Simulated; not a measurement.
# Changing one interface of Ni/hBN/Cu, part 3 of 9

Aim: how does a layer inserted at one face change the conductance of Ni/hBN/Cu? The lower electrode is Ni fcc(111), the upper one Cu fcc(111); the barrier is hBN sheets (three sheets in the relaxed core). In the first transport cell, after relaxation, the nearest pair of electrode and barrier is Ni–N at 2.11 Å, along the normal, at the lower face and Cu–N at 3.10 Å, along the normal, too long for a bond, at the upper one. A gap without bonds adds to the barrier. Added layers are forced onto the same net, whatever their own spacing. All share a net of side 2.489 Å, which strains the lower electrode by +0.0 %, the upper one by -3.0 % and the barrier by -0.8 %, against typed lattice constants near PBE's. The first steps treat the bulk electrodes alone.

PBE+D3(BJ) DFT, plane waves, PAW files (the session's first sound run).

So far: Set-up; Layer spacing of the electrode, electrode Ni fcc(111), spin collinear; The strained electrode, electrode Cu fcc(111), spin none.

## (4) Relaxation, 14 atoms

System of this step: Ni/hBN/Cu. The cell holds 14 atoms: 4 Ni, 3 B, 3 N and 4 Cu. Cell: a = 2.489 Å, b = 2.489 Å, c = 40.978 Å, α = 90.0°, β = 90.0°, γ = 120.0°. Vacuum lies along c.

The starting distances are typed guesses, too rough for a quantity that is exponential in distance. A short slab in vacuum serves: only the barrier and the layers next to it are taken over, and later cells can add or drop layers in the barrier's middle. The dipole correction removes the field that unlike faces would set up across the vacuum. Dispersion is added because the sheets are held by van der Waals forces.

Input file input.yaml:

```yaml
crystal:
  lattice:
    - [2.489, 0.0, 0.0]
    - [-1.2445, 2.15553723, 0.0]
    - [0.0, 0.0, 40.9775856083]
  atoms:
    - { symbol: Ni, position: [0.0, 0.0, 0.1952286813], spin: 0.7 }
    - { symbol: Ni, position: [0.33333333, 0.66666667, 0.2448236486], spin: 0.7 }
    - { symbol: Ni, position: [0.66666667, 0.33333333, 0.2944186159], spin: 0.7 }
    - { symbol: Ni, position: [0.0, 0.0, 0.3440135831], spin: 0.7 }
    - { symbol: B, position: [0.66666667, 0.33333333, 0.4147839801] }
    - { symbol: "N", position: [0.0, 0.0, 0.4147839801] }
    - { symbol: "N", position: [0.66666667, 0.33333333, 0.4960479187] }
    - { symbol: B, position: [0.0, 0.0, 0.4960479187] }
    - { symbol: B, position: [0.66666667, 0.33333333, 0.5773118573] }
    - { symbol: "N", position: [0.0, 0.0, 0.5773118573] }
    - { symbol: Cu, position: [0.0, 0.0, 0.6480822542] }
    - { symbol: Cu, position: [0.33333333, 0.66666667, 0.7003119424] }
    - { symbol: Cu, position: [0.66666667, 0.33333333, 0.7525416306] }
    - { symbol: Cu, position: [0.0, 0.0, 0.8047713187] }
magnetization:
  spin_polarized: true
kpoints:
  mp_grid: { grid: [12, 12, 1] }
scf:
  occupations: { method: fermi_dirac, width: 0.1 }
  max_iter: 150
hamiltonian:
  xc: pbe
  dispersion: d3bj
efield:
  axis: 3
  dipole_correction: true
relax:
  f_tol: 0.04
  max_steps: 60
output:
  forces: true
```

Launch:

```console
$ dft run input.yaml --threads 4 --pin off --max-ram 12288MiB --backend cpu --events-out ev --progress --plain --runs-dir out
```

Numbers of over 12 decimals in the logs are rounded to 6 here.

The program printed:

```text
[...]
Crystal: 14 atoms, lattice volume = 219.850 Å³
Basis set: ecut = 420 eV, 4115 PW (Γ), exchange–correlation on 36×36×576 points (8 copies of the dense FFT grid, shifted against one another)
Bands: 105, of which v1, the nominal top of the filled ones, is band 86 counted from 1 (85 counted from 0)
Symmetry: 6 space group operations
k-points: 19 of 144 (time reversal used)
[...]
Starting moments: Σ|m| = 2.8 μB on 4 of 14 sites
[...]
SCF iter   1: F=—  HF=-51492.743530 eV  |F-HF|=—  |Δ(HF+E_count)|=         —  Δρ=1.31e-1 (↑1.27e-1 ↓1.31e-1)  dr2=1.57e3  dr2_m=1.41e-1  M=1.971 μB ∫|m|=2.104 μB  β_m=1.00  ethr=3.10e-3  p=-0.000 e·Å  D=-9.28e-7 V/Å  ΔV_dip=0.00 eV  dr2_dipole=1.70e3  V_vac-E_F(+/−)=5.20/5.20 eV  ⟨swp⟩=7.1  Hψ=16066  notcnv=0  defer=79
[...]
efield: sawtooth ramp at fractional position 0.9500 (placed from the atoms, in the widest stretch of the axis that holds none; the zero of the levels goes with the place), width 0.1000; the density the first Hamiltonian is built on has a dipole p = -0.000 e·Å; the dipole correction subtracts the counter field D = -9.28e-7 V/Å, which shifts the + side's vacuum level by +0.00 eV against the − side's; the planar-averaged density in the ramp window peaks in size at 2.4e-5 e/Å³
[...]
spin=Collinear: LDOS preconditioning applied to the charge; magnetization (m = ρ↑ − ρ↓) channel mixes plain (no charge-response kernel on spin).
SCF iter   2: F=—  HF=-51486.520537 eV  |F-HF|=—  |Δ(HF+E_count)|=    6.22e0  Δρ=5.44e-2 (↑5.44e-2 ↓5.15e-2)  dr2=5.27e2  dr2_m=1.07e-2  M=1.954 μB ∫|m|=2.243 μB  β_m=0.34  ethr=3.10e-3  p=-0.005 e·Å  D=-4.50e-3 V/Å  ΔV_dip=0.18 eV  dr2_dipole=5.81e2  V_vac-E_F(+/−)=5.47/5.29 eV  ⟨swp⟩=3.0  Hψ=8874  notcnv=0  defer=235
density mixer auto → msr1: a metal under ldos (density of states about μ 2.62 of a free-electron gas's, 34 screened modes)
SCF iter   3: F=—  HF=-51489.521098 eV  |F-HF|=—  |Δ(HF+E_count)|=    3.00e0  Δρ=6.78e-2 (↑6.78e-2 ↓6.59e-2)  dr2=3.18e2  dr2_m=1.11e-1  M=2.074 μB ∫|m|=2.417 μB  β_m=0.29  ethr=3.10e-3  p=0.012 e·Å  D=9.94e-3 V/Å  ΔV_dip=-0.41 eV  dr2_dipole=3.14e2  V_vac-E_F(+/−)=4.41/4.82 eV  ⟨swp⟩=2.8  Hψ=8447  notcnv=0  defer=257
[...]
SCF iter  19: F=-51488.945535 eV  HF=-51488.945570 eV  |F-HF|=3.54e-5  |Δ(HF+E_count)|=   1.19e-8  Δρ=2.03e-5 (↑1.13e-5 ↓2.03e-5)  dr2=1.66e-5  dr2_m=1.22e-7  M=2.627 μB ∫|m|=3.041 μB  ethr=2.33e-8  p=0.007 e·Å  D=5.40e-3 V/Å  ΔV_dip=-0.22 eV  dr2_dipole=1.90e-5  V_vac-E_F(+/−)=4.86/5.09 eV  ⟨swp⟩=2.9  Hψ=8630  notcnv=0
SCF 1 converged in 19 iterations: F = -51488.945535 eV  dr2 = 1.66e-5
[...]
relax step   1: F+E_penalty+E_count = -51488.94553483 eV  Δ(F+E_penalty+E_count) = +0.000e0 eV  max|allowed force component| = 3.469e-1 eV/Å  Δτ_max = 0.0000 Å  (19 SCF iters, dr2 threshold 4.00e-5 eV, accepted)
[...]
SCF iter   1: F=—  HF=-51489.071183 eV  |F-HF|=—  |Δ(HF+E_count)|=         —  Δρ=7.11e-3 (↑6.54e-3 ↓7.11e-3)  dr2=4.96e-1  dr2_m=1.28e-2  M=2.637 μB ∫|m|=3.050 μB  β_m=1.00  ethr=2.85e-4  p=0.007 e·Å  D=5.40e-3 V/Å  ΔV_dip=-0.22 eV  dr2_dipole=8.82e-2  V_vac-E_F(+/−)=4.86/5.09 eV  ⟨swp⟩=1.3  Hψ=14383  notcnv=0  defer=266
efield: sawtooth ramp at fractional position 0.9500 (handed on by an earlier solve), width 0.1000; the density the first Hamiltonian is built on has a dipole p = 0.007 e·Å; the dipole correction subtracts the counter field D = 5.40e-3 V/Å, which shifts the + side's vacuum level by -0.22 eV against the − side's; the planar-averaged density in the ramp window peaks in size at 4.3e-5 e/Å³
[...]
SCF iter   2: F=—  HF=-51488.996349 eV  |F-HF|=—  |Δ(HF+E_count)|=   7.48e-2  Δρ=3.84e-3 (↑3.84e-3 ↓3.63e-3)  dr2=1.13e-1  dr2_m=5.60e-4  M=2.637 μB ∫|m|=3.051 μB  β_m=0.38  ethr=2.85e-4  p=0.004 e·Å  D=3.63e-3 V/Å  ΔV_dip=-0.15 eV  dr2_dipole=5.02e-2  V_vac-E_F(+/−)=4.87/5.02 eV  ⟨swp⟩=2.0  Hψ=6287  notcnv=0  defer=275
[...]
SCF iter   9: F=-51488.985857 eV  HF=-51488.985862 eV  |F-HF|=4.43e-6  |Δ(HF+E_count)|=   1.56e-6  Δρ=2.57e-5 (↑1.01e-5 ↓2.57e-5)  dr2=3.97e-6  dr2_m=2.36e-7  M=2.621 μB ∫|m|=3.034 μB  ethr=4.27e-9  p=0.007 e·Å  D=5.45e-3 V/Å  ΔV_dip=-0.22 eV  dr2_dipole=9.02e-7  V_vac-E_F(+/−)=4.86/5.08 eV  ⟨swp⟩=2.9  Hψ=15149  notcnv=0
SCF 2 converged in 9 iterations: F = -51488.985857 eV  dr2 = 3.97e-6
relax step   2: F+E_penalty+E_count = -51488.98585739 eV  Δ(F+E_penalty+E_count) = -4.032e-2 eV  max|allowed force component| = 1.314e-1 eV/Å  Δτ_max = 0.1226 Å  (9 SCF iters, dr2 threshold 7.52e-6 eV, accepted)
[...]
SCF iter  15: F=-51488.999961 eV  HF=-51488.999961 eV  |F-HF|=3.42e-8  |Δ(HF+E_count)|=  8.73e-11  Δρ=1.43e-6 (↑5.96e-7 ↓1.43e-6)  dr2=2.92e-8  dr2_m=5.15e-10  M=2.608 μB ∫|m|=3.019 μB  ethr=5.81e-11  p=0.007 e·Å  D=5.54e-3 V/Å  ΔV_dip=-0.23 eV  dr2_dipole=7.71e-9  V_vac-E_F(+/−)=4.85/5.07 eV  ⟨swp⟩=3.0  Hψ=9324  notcnv=0
SCF 3 converged in 15 iterations: F = -51488.999961 eV  dr2 = 2.92e-8
relax step   3: F+E_penalty+E_count = -51488.99996108 eV  Δ(F+E_penalty+E_count) = -1.410e-2 eV  max|allowed force component| = 1.686e-1 eV/Å  Δτ_max = 0.1968 Å  (15 SCF iters, accepted)
[...]
relax step   4: F+E_penalty+E_count = -51489.01258254 eV  Δ(F+E_penalty+E_count) = -1.262e-2 eV  max|allowed force component| = 1.004e-1 eV/Å  Δτ_max = 0.1094 Å  (9 SCF iters, dr2 threshold 4.08e-6 eV, accepted)
[...]
relax step   5: F+E_penalty+E_count = -51489.01781185 eV  Δ(F+E_penalty+E_count) = -5.229e-3 eV  max|allowed force component| = 9.686e-2 eV/Å  Δτ_max = 0.0326 Å  (11 SCF iters, dr2 threshold 3.58e-6 eV, accepted)
[...]
relax step   6: F+E_penalty+E_count = -51489.05975208 eV  Δ(F+E_penalty+E_count) = -4.194e-2 eV  max|allowed force component| = 1.617e-1 eV/Å  Δτ_max = 0.1974 Å  (11 SCF iters, dr2 threshold 3.33e-6 eV, accepted)
[...]
relax step   7: F+E_penalty+E_count = -51489.08213528 eV  Δ(F+E_penalty+E_count) = -2.238e-2 eV  max|allowed force component| = 1.641e-1 eV/Å  Δτ_max = 0.1521 Å  (9 SCF iters, dr2 threshold 2.43e-5 eV, accepted)
[...]
relax step   8: F+E_penalty+E_count = -51489.08377580 eV  Δ(F+E_penalty+E_count) = -1.641e-3 eV  max|allowed force component| = 2.070e-1 eV/Å  Δτ_max = 0.1721 Å  (11 SCF iters, dr2 threshold 2.69e-5 eV, accepted)
[...]
relax step   9: F+E_penalty+E_count = -51489.08976845 eV  Δ(F+E_penalty+E_count) = -5.993e-3 eV  max|allowed force component| = 3.812e-2 eV/Å  Δτ_max = 0.0639 Å  (9 SCF iters, dr2 threshold 4.29e-5 eV, accepted)
[...]
SCF iter   5: F=-51489.089808 eV  HF=-51489.089808 eV  |F-HF|=7.61e-8  |Δ(HF+E_count)|=   4.12e-8  Δρ=4.69e-6 (↑2.57e-6 ↓4.69e-6)  dr2=8.38e-8  dr2_m=5.16e-9  M=2.447 μB ∫|m|=2.850 μB  ethr=2.27e-11  p=0.007 e·Å  D=5.45e-3 V/Å  ΔV_dip=-0.22 eV  dr2_dipole=3.21e-9  V_vac-E_F(+/−)=4.85/5.07 eV  ⟨swp⟩=3.0  Hψ=15474  notcnv=0
SCF 10 converged in 5 iterations: F = -51489.089808 eV  dr2 = 8.38e-8
relax step  10: F+E_penalty+E_count = -51489.08980809 eV  Δ(F+E_penalty+E_count) = -3.964e-5 eV  max|allowed force component| = 3.784e-2 eV/Å  Δτ_max = 0.0000 Å  (5 SCF iters, accepted)
SCF converged after 5 iterations
Magnetization: 2.4468 μB (87.2234 up, 84.7766 down)
Absolute magnetization: 2.8527 μB (∫|ρ↑−ρ↓|, with the PAW one-centre terms)
[...]
Per-site moments (μB) at R_I (Å): [(0.683922, 1.013201), (0.696920, 1.013201), (0.642700, 1.013637), (0.578911, 0.870765), (-0.00261485, 0.594703), (0.010988, 0.594703), (0.00040642, 0.592773), (-8.558598028319778e-6, 0.592773), (1.2659153229427425e-6, 0.592795), (1.738514326975262e-6, 0.592795), (-1.8073791523063644e-6, 1.026712), (-8.02625226491226e-7, 1.026712), (-6.325162778350646e-7, 1.026712), (-1.2059546504996849e-6, 1.026712)]
Free energy (F): -51489.089808 eV
[...]
Internal energy: -51488.830333 eV  (E = F + TS)
E sigma→0 (E₀):  -51488.960070 eV
Entropy (-TS):   -0.259475 eV (-18.534 meV/atom)
Fermi energy:    7.274288 eV
Dipole field:    D = 0.005382 V/Å  (p = 0.006539 e·Å, saw-weighted, corrected)
Work function:   Φ+ = 4.8502 eV   Φ− = 5.0708 eV
Levels:          The Fermi level and band energies are counted from a zero that moves with the ramp; work functions are not
[...]
--- Forces (eV/Å), atoms counted from 1 ---
  atom   1  Ni     0.00000000    -0.00000000    -0.00533679
  atom   2  Ni     0.00000000     0.00000000     0.00140803
  atom   3  Ni     0.00000000     0.00000000     0.00281316
  atom   4  Ni     0.00000000    -0.00000000    -0.03193549
  atom   5  B      0.00000000    -0.00000000     0.01007001
  atom   6  N      0.00000000     0.00000000     0.03783171
  atom   7  N      0.00000000    -0.00000000    -0.00607805
  atom   8  B      0.00000000     0.00000000    -0.00069171
  atom   9  B     -0.00000000    -0.00000000    -0.00553099
  atom  10  N      0.00000000     0.00000000     0.01351513
  atom  11  Cu    -0.00000000    -0.00000000    -0.00576136
  atom  12  Cu    -0.00000000    -0.00000000    -0.01148811
  atom  13  Cu     0.00000000     0.00000000    -0.00020320
  atom  14  Cu    -0.00000000     0.00000000     0.00130641
  max |Σ_I F_I| component: 8.13e-5 eV/Å
--- Relaxed structure (10 steps of the walk, 10 accepted, 0 SCFs on fresh bases) ---
  F+E_penalty+E_count = -51489.08980809 eV   max|allowed force component| = 3.784e-2 eV/Å
  atoms:
    - { symbol: Ni, position: [-1.1271969259253126e-17, 3.7007434223103615e-17, 0.213095] }
    - { symbol: Ni, position: [0.333333, 0.666667, 0.261707] }
    - { symbol: Ni, position: [0.666667, 0.333333, 0.310351] }
[...]
- { symbol: B, position: [0.666667, 0.333333, 0.407721] }
    - { symbol: N, position: [-3.81976987226174e-17, 3.700743422310356e-17, 0.410553] }
    - { symbol: N, position: [0.666667, 0.333333, 0.488439] }
    - { symbol: B, position: [-4.227589245483008e-17, 3.700743422310373e-17, 0.488470] }
    - { symbol: B, position: [0.666667, 0.333333, 0.569380] }
    - { symbol: N, position: [-4.307871515387993e-17, 3.700743422310346e-17, 0.569075] }
    - { symbol: Cu, position: [-3.7107322401990524e-17, 3.7007434223103664e-17, 0.644746] }
    - { symbol: Cu, position: [0.333333, 0.666667, 0.695430] }
    - { symbol: Cu, position: [0.666667, 0.333333, 0.745779] }
    - { symbol: Cu, position: [-4.288364405835204e-17, 3.700743422310367e-17, 0.796695] }
```

Run time: 5.9 min. Hardware: 4 threads of Intel Xeon Platinum 8259CL at 2.50GHz (Skylake/Cascade Lake), shared host; peak memory 1.5 GiB.

Relaxation path:

| step | energy less that of the first step (eV) | largest force component (eV/Å) |
| --- | --- | --- |
| 1 | 0.0000 | 0.3469 |
| 2 | -0.0403 | 0.1314 |
| 3 | -0.0544 | 0.1686 |
| 4 | -0.0670 | 0.1004 |
| 5 | -0.0723 | 0.0969 |
| 6 | -0.1142 | 0.1617 |
| 7 | -0.1366 | 0.1641 |
| 8 | -0.1382 | 0.2070 |
| 9 | -0.1442 | 0.0381 |
| 10 | -0.1443 | 0.0378 |

The run keeps the 6 symmetry operations that it works with, so distortions that break them were not tested.

The atoms that moved most (Å):

| atom | dx | dy | dz | length |
| --- | --- | --- | --- | --- |
| Ni1 | 0.000 | 0.000 | 0.732 | 0.732 |
| Ni2 | 0.000 | 0.000 | 0.692 | 0.692 |
| Ni3 | 0.000 | 0.000 | 0.653 | 0.653 |
| Ni4 | 0.000 | 0.000 | 0.616 | 0.616 |
| N10 | 0.000 | 0.000 | -0.338 | 0.338 |
| Cu14 | 0.000 | 0.000 | -0.331 | 0.331 |
| B9 | 0.000 | 0.000 | -0.325 | 0.325 |
| N7 | 0.000 | 0.000 | -0.312 | 0.312 |

Numbers from this step:

```
free energy               : -51489.0898 eV
Fermi energy              : 7.274 eV
magnetization             : 2.447 μB
absolute magnetization    : 2.853 μB
work function, upper face : 4.850 eV
work function, lower face : 5.071 eV
dipole moment             : 0.006539 e·Å
dipole field              : 0.005382 V/Å
```

The largest force component on a free atom ends at 0.038 eV/Å. The work functions of the outer faces are 5.07 and 4.85 eV.

(Part 3 of 9 ends here.)

[Logs are printed without paths, hosts, clocks, repeated set-up lines and the standing remarks that a program may print on its own settings, such as how far it seeks lower states.]

[Hosts, paths, dates, database ids (printed as entryN), source tags and the programs' standing remarks are cut or masked in the printed files.]
